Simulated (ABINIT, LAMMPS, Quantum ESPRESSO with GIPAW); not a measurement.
# Si11O10N8: predicting 29Si parameters site by site

The model is an amorphous silicon oxynitride of 29 atoms, Si11O10N8, relaxed by DFT.

```xyz
29
Lattice="7.1001 0.1058 0.1620 0.1054 6.9633 0.1328 0.1612 0.1324 7.0225" Properties=species:S:1:pos:R:3 pbc="T T T"
Si    5.7691    1.0308    1.5640
Si    3.8570    1.9041    5.4856
Si    6.9116    1.5976    5.7077
Si    0.7297   -0.0104    3.0949
Si    1.5281    5.1398    1.6411
Si    7.0175    4.5239    6.5779
Si    2.1681    6.5194    5.9150
Si    4.5034    4.6851    5.0093
Si    5.7490    5.0461    2.2363
Si    3.6158    3.0073    2.7478
Si    3.4163    0.4040    1.2090
O     5.8764    5.3171    5.6717
O     4.0333    3.4556    6.0084
O     2.3690    3.7865    2.0061
O     6.7947    1.2931    2.8066
O     3.0733    2.1098    4.0393
O     3.2536    5.7379    4.9524
O     6.7577    1.1327    0.2776
O     0.2921    3.0761    5.5294
O     6.1643    3.9960    1.0034
O     5.3820    1.3794    5.1683
N     0.1792    5.4102    2.7067
N     4.2604    1.8821    1.6385
N     2.2245    6.6664    2.1973
N     3.0371    0.7843    6.5693
N     0.8970    0.3547    4.7726
N     4.7655    4.1569    3.3643
N     1.3197    5.3670    6.9348
N     5.0092    6.4669    1.6090
```

Atoms are numbered through the whole cell, in this order.

```csv
atom,surroundings,further,mean bond (Å),bridge angle (°)
Si1,SiN2O2,next 5 Si (an anion bridges three) (a shared edge),1.687,130
Si2,SiNO3,next 5 Si (an anion bridges three),1.677,129
Si3,SiNO3,next 5 Si (an anion bridges three),1.668,139
Si4,SiN3O,next 6 Si (an anion bridges three) (a shared edge),1.720,119
Si5,SiN3O,next 6 Si (an anion bridges three) (a shared edge),1.728,152
Si6,SiNO3,next 5 Si (an anion bridges three),1.684,130
Si7,SiN3O,next 7 Si (an anion bridges three),1.724,142
Si8,SiNO3,next 5 Si (an anion bridges three),1.671,131
Si9,SiN3O,next 7 Si (an anion bridges three),1.714,127
Si10,SiN2O2,next 6 Si (an anion bridges three),1.689,139
Si11,SiN4,next 7 Si (an anion bridges three) (a shared edge),1.746,-
```

Q: Estimate the NMR parameters of these atoms (PBE; GIPAW shieldings, PAW field gradients).

σ_iso holds no macroscopic shape term. These nuclei have spin ½ and no quadrupolar coupling.

```csv
atom,σ_iso (ppm),span (ppm)
Si1,397.3,58.7
Si2,390.0,70.5
Si3,412.5,53.2
Si4,387.9,68.5
Si5,396.6,77.1
Si6,395.7,53.2
Si7,383.7,47.3
Si8,408.9,22.6
Si9,386.5,51.5
Si10,396.8,36.1
Si11,381.7,58.2
```

A cell this small, quenched at 10 K/ps, samples local units but gives no reliable shares of them. The response used a single k-point, (¼, ¼, ¼). In tests on three oxide cells of about 25 atoms that left errors of 1 to 3.5 ppm on Si and Al, under 1 ppm on B, Li and H and 5 to 12 ppm on O (r.m.s., against a shifted 2×2×2 mesh); other nuclei were not tested. Spans missed by up to 10 ppm on Si and Al and by tens of ppm on O, so none are given for anions. The reference line of 29Si has a scatter of 0.98 ppm.

Source: calculation with ABINIT and Quantum ESPRESSO with GIPAW.

Wall times in the study that this comes from, which may hold more runs than are used here (PBE, Si11N8O10, 29 atoms), on shared hosts:

| program | run | k-mesh | cutoff | hardware | wall time |
| --- | --- | --- | --- | --- | --- |
| Quantum ESPRESSO's pw.x | SCF | 1×1×1 | 50 Ry | 8 MPI ranks of Arm Neoverse N1 | 86 s |
| Quantum ESPRESSO's gipaw.x | NMR shieldings | 1×1×1 | 50 Ry | 8 MPI ranks of Arm Neoverse N1 | 5.7 min |

Each time is that of one step. Some steps read the files of earlier runs, which need not all be listed here.

[Logs are printed without paths, hosts, clocks, repeated set-up lines and the standing remarks that a program may print on its own settings, such as how far it seeks lower states.]

[Hosts, paths, dates, database ids (printed as entryN), source tags and the programs' standing remarks are cut or masked in the printed files.]

[Where a shifted k mesh is named, it is that of the shielding runs; field gradients and relaxations by the unnamed code can have run on the unshifted mesh.]

[This study's Quantum ESPRESSO runs used a patched development version (8.0dev).]
